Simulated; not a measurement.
# Barriers and T(E) in SiC/Cd

Is SiC/Cd a contact for electrons or for holes? The semiconductor is SiC zinc blende(111), undoped, with its far face capped by hydrogen, and the metal is Cd hcp(0001), in direct contact. After relaxation the nearest pair at the metal is Cd–Si at 3.07 Å, at a slant. The common net has a side of 3.097 Å, which strains the semiconductor by +0.0 % and the metal by +2.2 %, against typed lattice constants near PBE's. The first steps treat the bulk crystals alone.

Program: an electronic-structure code. Level of theory: PBE DFT, plane waves, PAW files, in the first sound run; inputs show where later runs differ. Results are calculated unless marked as measured.

This is a report of a sequence of runs, with most program output left out.

## (1) The starting structure

Symmetry: F-43m, No. 216, cubic system. The conventional cell has a = 4.380 Å, b = 4.380 Å, c = 4.380 Å, α = 90.00°, β = 90.00°, γ = 90.00°. Nearest to Si lie 4 C at 1.90 Å. Nearest to C lie 4 Si at 1.90 Å. Farther neighbours are not listed.

## (2) The strained electrode, 6 atoms, electrode SiC zinc blende(111)

The electrode is held to the junction's net and relaxed along the normal; its spacing is used for the ideal lead layers.

Contents of input.yaml:

```yaml
crystal:
  lattice:
    - [3.097, 0.0, 0.0]
    - [-1.5485, 2.6820806755, 0.0]
    - [0.0, 0.0, 7.5866014998]
  atoms:
    - { symbol: Si, position: [0.0, 0.0, 0.0] }
    - { symbol: C, position: [0.0, 0.0, 0.25] }
    - { symbol: Si, position: [0.3333333333, 0.6666666667, 0.3333333333] }
    - { symbol: C, position: [0.3333333333, 0.6666666667, 0.5833333333] }
    - { symbol: Si, position: [0.6666666667, 0.3333333333, 0.6666666667] }
    - { symbol: C, position: [0.6666666667, 0.3333333333, 0.9166666667] }
kpoints:
  mp_grid: { grid: [12, 12, 4] }
scf:
  occupations: { method: fermi_dirac, width: 0.1 }
  max_iter: 150
hamiltonian:
  xc: pbe
relax:
  f_tol: 0.01
  max_steps: 40
  cell: { fix: [a, b, angles] }
```

On the command line:

```sh
$ dft run input.yaml --threads 4 --pin off --max-ram 16384MiB --backend cpu --events-out ev --progress --plain --runs-dir out
```

It took 7 s on 4 threads of Arm Neoverse V1, shared host; peak memory 0.43 GiB; 27 s of CPU time.

Little changed from the start: no atom moved by 0.005 Å and no cell edge by 0.1 %.

This step gave:

- free energy: -2661.4807 eV
- Fermi energy: 10.07 eV
- pressure: -0.01165 GPa

## (3) The strained electrode, 2 atoms, electrode Cd hcp(0001)

System of this step: Cd. It takes space group P6_3/mmc (No. 194, hexagonal). Conventional cell: a = 3.097 Å, b = 3.097 Å, c = 5.612 Å, α = 90.00°, β = 90.00°, γ = 120.00°. Nearest to Cd lie 12 Cd at 3.10 to 3.33 Å.

input.yaml, the sections that differ from step 2:

```yaml
crystal:
  lattice:
    - [3.097, 0.0, 0.0]
    - [-1.5485, 2.6820806755, 0.0]
    - [0.0, 0.0, 5.6117722772]
  atoms:
    - { symbol: Cd, position: [0.0, 0.0, 0.0] }
    - { symbol: Cd, position: [0.3333333333, 0.6666666667, 0.5] }
kpoints:
  mp_grid: { grid: [12, 12, 6] }
# scf, hamiltonian, relax: as in step 2
```

The job ended after 5.8 s (4 threads; peak memory 0.38 GiB).

Relaxation path:

```tsv
step	energy less that of the first step (eV)	largest force component (eV/Å)	pressure (GPa)	volume (Å³)
1	0.0000	0.0000	-0.82	46.61
2	-0.0008	0.0000	-1.01	46.88
3	0.0009	0.0000	-2.15	48.68
4	-0.0019	0.0000	-1.48	47.56
5	-0.0019	0.0000	-1.57	47.69
6*	-0.0023	0.0000	-1.57	47.69
```

Relaxation steps marked * repeat the geometry before them on a plane-wave basis chosen anew for their cell, so energy and pressure can jump there. Relaxation step 3 was tried and not accepted.

The run keeps the 24 symmetry operations that it works with, so distortions that break them were not tested.

```tsv
conventional cell, symmetrised	before	after	change
a (Å)	3.097	3.097	-0.0 %
b (Å)	3.097	3.097	-0.0 %
c (Å)	5.612	5.742	+2.3 %
volume (Å³/atom)	23.31	23.85	+2.3 %
```

The relaxed structure:

```xyz
2
Lattice="3.0970 0.0000 0.0000 -1.5485 2.6821 0.0000 0.0000 0.0000 5.7417" Properties=species:S:1:pos:R:3 pbc="T T T"
Cd    0.0000    0.0000    0.0000
Cd    0.0000    1.7881    2.8709
```

This step gave:

- free energy: -16508.8974 eV
- Fermi energy: 12.96 eV
- pressure: -1.569 GPa

The cell grew by 2.3 % in volume.

## (4) Relaxing the interfaces

System of this step: SiC/Cd. The cell holds 18 atoms: 6 C, 6 Si, 5 Cd and 1 H. Its edges and angles: a = 3.097 Å, b = 3.097 Å, c = 42.411 Å, α = 90.0°, β = 90.0°, γ = 120.0°. Vacuum lies along c.

The bonds at the contact set its dipole, and with it the barrier heights, so the interface is relaxed first in a short slab. The dipole correction removes the field between the unlike outer faces.

Contents of input.yaml:

```yaml
crystal:
  lattice:
    - [3.097, 0.0, 0.0]
    - [-1.5485, 2.6820806755, 0.0]
    - [0.0, 0.0, 42.4110017481]
  atoms:
    - { symbol: C, position: [0.0, 0.0, 0.1886303004] }
    - { symbol: Si, position: [0.33333333, 0.66666667, 0.2035372058] }
    - { symbol: C, position: [0.33333333, 0.66666667, 0.2482579221] }
    - { symbol: Si, position: [0.66666667, 0.33333333, 0.2631648275] }
    - { symbol: C, position: [0.66666667, 0.33333333, 0.3078855437] }
    - { symbol: Si, position: [0.0, 0.0, 0.3227924491] }
    - { symbol: C, position: [0.0, 0.0, 0.3680637212] }
    - { symbol: Si, position: [0.33333333, 0.66666667, 0.3829706267] }
    - { symbol: C, position: [0.33333333, 0.66666667, 0.4276913429] }
    - { symbol: Si, position: [0.66666667, 0.33333333, 0.4425982483] }
    - { symbol: C, position: [0.66666667, 0.33333333, 0.4873189646] }
    - { symbol: Si, position: [0.0, 0.0, 0.50222587] }
    - { symbol: Cd, position: [0.33333333, 0.66666667, 0.546732127] }
    - { symbol: Cd, position: [0.0, 0.0, 0.6128915201] }
    - { symbol: Cd, position: [0.33333333, 0.66666667, 0.6790509133] }
    - { symbol: Cd, position: [0.0, 0.0, 0.7452103064] }
    - { symbol: Cd, position: [0.33333333, 0.66666667, 0.8113696996] }
    - { symbol: H, position: [0.0, 0.0, 0.1626936341] }
kpoints:
  mp_grid: { grid: [8, 8, 1] }
scf:
  occupations: { method: fermi_dirac, width: 0.1 }
  max_iter: 150
hamiltonian:
  xc: pbe
efield:
  axis: 3
  dipole_correction: true
relax:
  f_tol: 0.04
  max_steps: 60
output:
  forces: true
```

Wall time 44 s (4 threads); peak memory 1 GiB; 2.8 min of CPU time.

Relaxation path:

```tsv
step	energy less that of the first step (eV)	largest force component (eV/Å)
1	0.0000	2.9536
2	-0.5249	1.3137
3	-0.7258	0.3202
4	-0.7841	0.1100
5	-0.7850	0.0051
```

The run keeps the 6 symmetry operations that it works with, so distortions that break them were not tested.

The atoms that moved most (Å):

```tsv
atom	dx	dy	dz	length
Cd13	0.000	0.000	0.554	0.554
Cd14	0.000	0.000	0.312	0.312
Cd17	0.000	0.000	-0.224	0.224
Cd16	0.000	0.000	-0.142	0.142
Cd15	0.000	0.000	0.073	0.073
Si10	0.000	0.000	-0.066	0.066
Si8	0.000	0.000	-0.064	0.064
C7	0.000	0.000	-0.063	0.063
```

Numbers from this step:

- free energy: -46610.2370 eV
- Fermi energy: 7.189 eV

The largest force component on a free atom ends at 0.0051 eV/Å. At one or more of this run's solves the program warned of density in the dipole ramp over its bound, where dipole, forces and levels can be off.

## (5) The contact's transmission, atomic planes in the barrier 6, gap between the electrodes 10.09 Å

This step: PBE DFT, plane waves, PAW files; ballistic transmission by layer matching between semi-infinite leads.

System of this step: SiC/Cd. The cell holds 33 atoms: 10 C, 10 Si, 12 Cd and 1 H. Cell: a = 3.097 Å, b = 3.097 Å, c = 71.963 Å, α = 90.0°, β = 90.0°, γ = 120.0°. Regions: left electrode, 14 atoms (7 C and 7 Si); barrier, 6 atoms (3 C and 3 Si); right electrode, 12 atoms (12 Cd). Vacuum lies along c.

The semiconductor is one lead and the metal the other. The lead's open channels mark its band edges against the Fermi level.

Contents of input.yaml:

```yaml
crystal:
  lattice:
    - [3.097, 0.0, 0.0]
    - [-1.5485, 2.6820806755, 0.0]
    - [0.0, 0.0, 71.9627910231]
  atoms:
    - { symbol: C, position: [0.66666667, 0.33333333, 0.1125581691] }
    - { symbol: Si, position: [0.0, 0.0, 0.1213420048] }
    - { symbol: C, position: [0.0, 0.0, 0.1476967788] }
    - { symbol: Si, position: [0.33333333, 0.66666667, 0.1564806146] }
    - { symbol: C, position: [0.33333333, 0.66666667, 0.1828353886] }
    - { symbol: Si, position: [0.66666667, 0.33333333, 0.1916192243] }
    - { symbol: C, position: [0.66666667, 0.33333333, 0.2179739984] }
    - { symbol: Si, position: [0.0, 0.0, 0.2267578341] }
[... 21 atom lines left out ...]
    - { symbol: Cd, position: [0.0, 0.0, 0.8229398047] }
    - { symbol: Cd, position: [0.33333333, 0.66666667, 0.8628336564] }
    - { symbol: Cd, position: [0.0, 0.0, 0.9027275082] }
    - { symbol: H, position: [0.66666667, 0.33333333, 0.0972724918] }
kpoints:
  mp_grid: { grid: [12, 12, 1] }
scf:
  occupations: { method: fermi_dirac, width: 0.1 }
  max_iter: 150
hamiltonian:
  xc: pbe
efield:
  axis: 3
  dipole_correction: true
output:
  transmission:
    kmesh: [18, 18]
    e_range: [-2.5, 2.5]
    de: 0.05
    leads: [[5, 7], [26, 28]]
  dos: { projected: true, e_range: [-6, 5], de: 0.05 }
  write_potential: true
  write_density: true
  volumetric_format: npy
  elf: true
```

It took 5 min on 4 threads; peak memory 3.8 GiB.

This step gave:

```
free energy                                         : -107940.0031 eV
Fermi energy                                        : 9.334 eV
level to which the leads are filled                 : 0 eV from the Fermi level
transmission at the Fermi level (a spin, zone mean) : 0
channels of the lower lead                          : 0
channels of the upper lead                          : 0.7191
potential step in the lower lead                    : 7.4 meV
potential step in the upper lead                    : 9.7 meV
```

One spin. Transmission, zone mean against energy, zero at the Fermi level:

```tsv
energy (eV)	transmission, zone mean
-2.450	0.438
-2.400	0.430
-2.200	0.300
-2.000	0.235
-1.800	0.150
-1.600	0.107
-1.400	0.0758
-1.200	0.0129
-1.000	0
-0.800	0
-0.600	0
-0.400	0
-0.200	0
0.000	0
0.200	0
0.400	0.00742
0.600	0.0234
0.800	0.0407
1.000	0.0620
1.200	0.114
1.400	0.185
1.600	0.220
1.800	0.244
2.000	0.324
2.200	0.370
2.400	0.399
```

One spin. Open channels, zone mean against energy, zero at the Fermi level:

```tsv
energy (eV)	lower lead	upper lead
-2.400	1.35	0.744
-2.200	1.10	0.744
-2.000	0.769	0.790
-1.800	0.583	0.781
-1.600	0.435	0.799
-1.400	0.287	0.762
-1.200	0.0648	0.818
-1.000	0	0.762
-0.800	0	0.781
-0.600	0	0.762
-0.400	0	0.688
-0.200	0	0.664
0.000	0	0.719
0.200	0	0.904
0.400	0.0278	0.892
0.600	0.0648	0.855
0.800	0.120	1.11
1.000	0.176	1.06
1.200	0.213	1.13
1.400	0.306	1.17
1.600	0.343	1.13
1.800	0.361	1.30
2.000	0.509	1.23
2.200	0.565	1.29
2.400	0.602	1.35
```

Projected DOS an atom over height of the atomic layer and energy from the Fermi level. Layers: H C Si C Si C Si C Si C Si C Si C Si C Si C Si C Si Cd Cd Cd Cd Cd Cd Cd Cd Cd Cd Cd Cd; projections on atoms miss part of the total, and the computed bands can run out at the top of the range; a column is the mean of 3 neighbouring layers, the last of those left over.

Ten even steps from '_' (0.000 states/eV) to '@' (0.645 states/eV), each cell a mean:
```
----==========________
====++==++==++________
--==++==++====________
::::--------==________
::::::::::::--..______
__..::..::..::........
__..........::........
____..__..__....::::::
____________::::::::::
____________::--::::::
____________..........
____________....::::::
........__....::::::::
::==--++--==--::------
==%%++##++##++--------
++@@**@@**@@++----====
==@@##@@##@@**--======
++@@##@@**@@##--------
==@@##%%##@@##::--::--
++##++##**##**::======
==++++**++****------::
**====++==**++::::::::
```
Columns: height of the atomic layer (Å) from 7.94 to 62.1 (not evenly spaced); rows upwards: energy from the Fermi level (eV) from -6 to 5.

Valence density in the ca plane at fractional y = 0.000, with atoms of Si and C and Cd within 0.2 Å of it. It is the smooth field of the valence electrons, not physical close to the nuclei.

Ten steps, logarithmic in the rise over the least value, from '0' (0 e/Å³) to '9' (23 e/Å³), each cell a mean:
```
23444310000000001110111000000026897410000000
12233210001110001221111001100013564200011000
01122110112221011221100012210001221000122100
00011111123321111221000023321000000000133210
00111111122221111221100012321000110000123210
11222210011111001222110011110012342100111100
22344210000000001111111000000025786310000000
23444310000000001100111000000136998410000000
```
Columns run along c (16.0 Å, from fractional 0.34 to 0.57 of the cell), rows up along a (3.1 Å). Atoms in or near the plane, at fractional coordinates: C at (0.36, 0.00), Si at (0.44, 0.00), Cd at (0.51, 0.00).

Electrostatic potential energy in the ca plane at fractional y = 0.000, with atoms of Si and C and Cd within 0.2 Å of it. With pseudopotentials it is smooth inside the atoms' cores, unlike the true potential.

Ten even steps from '0' (-42 eV) to '9' (13 eV), each cell a mean:
```
99999999999999999999830016710289999999999730
99999999999999999999874368876789999999999864
99999999999999999999988889998888999888899988
99999999999999999999999999998778998877899999
99999999999999999999999999998778999877899998
99999999999999999999987678998889999988999987
99999999999999999999851137842589999999999841
99999999999999999999720016600179999999999720
```
Columns run along c (16.0 Å, from fractional 0.01 to 0.23 of the cell; values clipped at the 3rd and 97th percentile), rows up along a (3.1 Å). Atoms in or near the plane, at fractional coordinates: Si at (0.12, 0.00), C at (0.15, 0.00), Si at (0.23, 0.00).

ELF in the ca plane at fractional y = 0.000, with atoms of Si and C and Cd within 0.2 Å of it. It is the smooth field of the valence electrons, not physical close to the nuclei.

Ten even steps from '0' (0.00) to '9' (0.91), each cell a mean:
```
00000000000000000001332249963674000011001332
00000000000000000012577446778984112443113577
00000000000000001333688732357863246887324688
00000000000000024554577620124433468998435677
00000000000000013444578621136653357998434678
00000000000000000113688644578973124675223688
00000000000000000002464248876874001222102454
00000000000000000001222359940474000000001222
```
Columns run along c (16.0 Å, from fractional 0.01 to 0.23 of the cell), rows up along a (3.1 Å). Atoms in or near the plane, at fractional coordinates: Si at (0.12, 0.00), C at (0.15, 0.00), Si at (0.23, 0.00).

The semiconductor's channels close between -1.15 and +0.25 eV. In the worse lead the potential repeats within 9.7 meV, which the program lets pass. At one or more of this run's solves the program warned of density in the dipole ramp over its bound, where dipole, forces and levels can be off.

## (6) T(E) from the semiconductor into the metal, atomic planes in the barrier 10, gap between the electrodes 15.16 Å

System of this step: SiC/Cd. The cell holds 37 atoms: 12 C, 12 Si, 12 Cd and 1 H. Its edges and angles: a = 3.097 Å, b = 3.097 Å, c = 77.027 Å, α = 90.0°, β = 90.0°, γ = 120.0°. Regions: left electrode, 14 atoms (7 C and 7 Si); barrier, 10 atoms (5 C and 5 Si); right electrode, 12 atoms (12 Cd). Vacuum lies along c.

More semiconductor under the metal, by copies of a relaxed pair of planes.

Contents of input.yaml:

```yaml
crystal:
  lattice:
    - [3.097, 0.0, 0.0]
    - [-1.5485, 2.6820806755, 0.0]
    - [0.0, 0.0, 77.0273514849]
  atoms:
    - { symbol: C, position: [0.66666667, 0.33333333, 0.1051574518] }
    - { symbol: Si, position: [0.0, 0.0, 0.1133637489] }
    - { symbol: C, position: [0.0, 0.0, 0.1379856924] }
    - { symbol: Si, position: [0.33333333, 0.66666667, 0.1461919896] }
    - { symbol: C, position: [0.33333333, 0.66666667, 0.1708139331] }
    - { symbol: Si, position: [0.66666667, 0.33333333, 0.1790202302] }
    - { symbol: C, position: [0.66666667, 0.33333333, 0.2036421737] }
    - { symbol: Si, position: [0.0, 0.0, 0.2118484709] }
[... 25 atom lines left out ...]
    - { symbol: Cd, position: [0.66666667, 0.33333333, 0.8345815403] }
    - { symbol: Cd, position: [0.0, 0.0, 0.8718523651] }
    - { symbol: Cd, position: [0.66666667, 0.33333333, 0.9091231898] }
    - { symbol: H, position: [0.66666667, 0.33333333, 0.0908768102] }
kpoints:
  mp_grid: { grid: [12, 12, 1] }
scf:
  occupations: { method: fermi_dirac, width: 0.1 }
  max_iter: 150
hamiltonian:
  xc: pbe
efield:
  axis: 3
  dipole_correction: true
output:
  transmission:
    kmesh: [18, 18]
    e_range: [-2.5, 2.5]
    de: 0.05
    leads: [[5, 7], [30, 32]]
  dos: { projected: true, e_range: [-6, 5], de: 0.05 }
  write_potential: true
  write_density: true
  volumetric_format: npy
```

Wall time 5.9 min (4 threads); peak memory 4.2 GiB.

This step gave:

```
free energy                      : -109714.3230 eV
Fermi energy                     : 9.416 eV
potential step in the lower lead : 14.2 meV
```

One spin. Table of transmission, zone mean by energy, zero at the Fermi level:

energy (eV), transmission, zone mean and a bar:
```
   -2.400      0.426 ##############################
   -2.200      0.301 #####################
   -2.000      0.235 #################
   -1.800      0.143 ##########
   -1.600      0.100 #######
   -1.400      0.076 #####
   -1.200      0.004 
   -1.000      0.000 
   -0.800      0.000 
   -0.600      0.000 
   -0.400      0.000 
   -0.200      0.000 
    0.000      0.000 
    0.200      0.001 
    0.400      0.008 #
    0.600      0.023 ##
    0.800      0.039 ###
    1.000      0.061 ####
    1.200      0.111 ########
    1.400      0.183 #############
    1.600      0.218 ###############
    1.800      0.268 ###################
    2.000      0.338 ########################
    2.200      0.374 ##########################
    2.400      0.398 ############################
```

One spin. Table of open channels, zone mean by energy, zero at the Fermi level:

```tsv
energy (eV)	lower lead	upper lead
-2.400	1.32	0.744
-2.200	1.05	0.744
-2.000	0.75	0.790
-1.800	0.583	0.781
-1.600	0.398	0.799
-1.400	0.213	0.762
-1.200	0.0463	0.818
-1.000	0	0.762
-0.800	0	0.781
-0.600	0	0.762
-0.400	0	0.688
-0.200	0	0.664
0.000	0	0.719
0.200	0.00926	0.904
0.400	0.0278	0.892
0.600	0.0648	0.855
0.800	0.120	1.11
1.000	0.176	1.06
1.200	0.213	1.13
1.400	0.306	1.17
1.600	0.343	1.13
1.800	0.398	1.30
2.000	0.528	1.23
2.200	0.602	1.29
2.400	0.639	1.35
```

Projected DOS an atom over height of the atomic layer and energy from the Fermi level. Layers: H C Si C Si C Si C Si C Si C Si C Si C Si C Si C Si C Si C Si Cd Cd Cd Cd Cd Cd Cd Cd Cd Cd Cd Cd; projections on atoms miss part of the total, and the computed bands can run out at the top of the range; a column is the mean of 3 neighbouring layers, the last of those left over.

Values in states/eV, 22 rows by 13 columns, each cell a mean:
```
0.238 0.235 0.314 0.255 0.312 0.255 0.321 0.263 0.127 0.029 0.027 0.024 0.019
0.275 0.304 0.359 0.315 0.374 0.307 0.350 0.304 0.132 0.030 0.037 0.039 0.022
0.240 0.294 0.362 0.303 0.352 0.298 0.337 0.275 0.144 0.038 0.035 0.030 0.042
0.181 0.184 0.237 0.203 0.241 0.215 0.249 0.216 0.142 0.041 0.040 0.042 0.054
0.158 0.142 0.155 0.130 0.150 0.136 0.159 0.162 0.141 0.057 0.052 0.054 0.050
0.069 0.118 0.137 0.124 0.148 0.123 0.139 0.131 0.135 0.080 0.085 0.092 0.089
0.030 0.081 0.083 0.074 0.083 0.076 0.094 0.101 0.163 0.110 0.110 0.107 0.112
0.015 0.053 0.068 0.057 0.069 0.060 0.067 0.067 0.152 0.140 0.135 0.132 0.149
0.004 0.020 0.035 0.031 0.036 0.032 0.031 0.054 0.212 0.173 0.165 0.161 0.187
0.000 0.002 0.004 0.005 0.007 0.006 0.009 0.056 0.254 0.193 0.179 0.171 0.161
0.000 0.000 0.000 0.000 0.000 0.001 0.005 0.048 0.174 0.098 0.095 0.098 0.092
0.003 0.003 0.001 0.002 0.001 0.003 0.007 0.048 0.151 0.126 0.140 0.152 0.142
0.090 0.090 0.059 0.108 0.059 0.090 0.051 0.083 0.155 0.169 0.178 0.177 0.208
0.190 0.312 0.232 0.357 0.208 0.339 0.203 0.256 0.200 0.209 0.235 0.226 0.240
0.258 0.511 0.345 0.497 0.339 0.503 0.332 0.438 0.281 0.253 0.221 0.222 0.254
0.338 0.634 0.420 0.606 0.431 0.596 0.433 0.548 0.238 0.231 0.256 0.270 0.281
0.325 0.630 0.454 0.611 0.461 0.599 0.467 0.570 0.246 0.255 0.280 0.275 0.278
0.360 0.642 0.487 0.590 0.449 0.589 0.469 0.585 0.284 0.234 0.211 0.230 0.267
0.290 0.592 0.468 0.579 0.498 0.593 0.473 0.581 0.223 0.209 0.211 0.202 0.270
0.356 0.509 0.380 0.476 0.379 0.483 0.394 0.501 0.231 0.239 0.273 0.269 0.255
0.298 0.366 0.342 0.404 0.342 0.409 0.335 0.447 0.263 0.218 0.194 0.180 0.209
0.398 0.311 0.309 0.356 0.320 0.370 0.311 0.410 0.205 0.171 0.173 0.174 0.186
```
Columns: height of the atomic layer (Å) from 7.94 to 70.0 (not evenly spaced); rows upwards: energy from the Fermi level (eV) from -6 to 5.

The semiconductor's channels close between -1.20 and +0.20 eV. In the worse lead the potential repeats within 14 meV, which the program lets pass. At one or more of this run's solves the program warned of density in the dipole ramp over its bound, where dipole, forces and levels can be off.

(Continued in part 2 of 2.)

[Logs are printed without paths, hosts, clocks, repeated set-up lines and the standing remarks that a program may print on its own settings, such as how far it seeks lower states.]

[Hosts, paths, dates, database ids (printed as entryN), source tags and the programs' standing remarks are cut or masked in the printed files.]
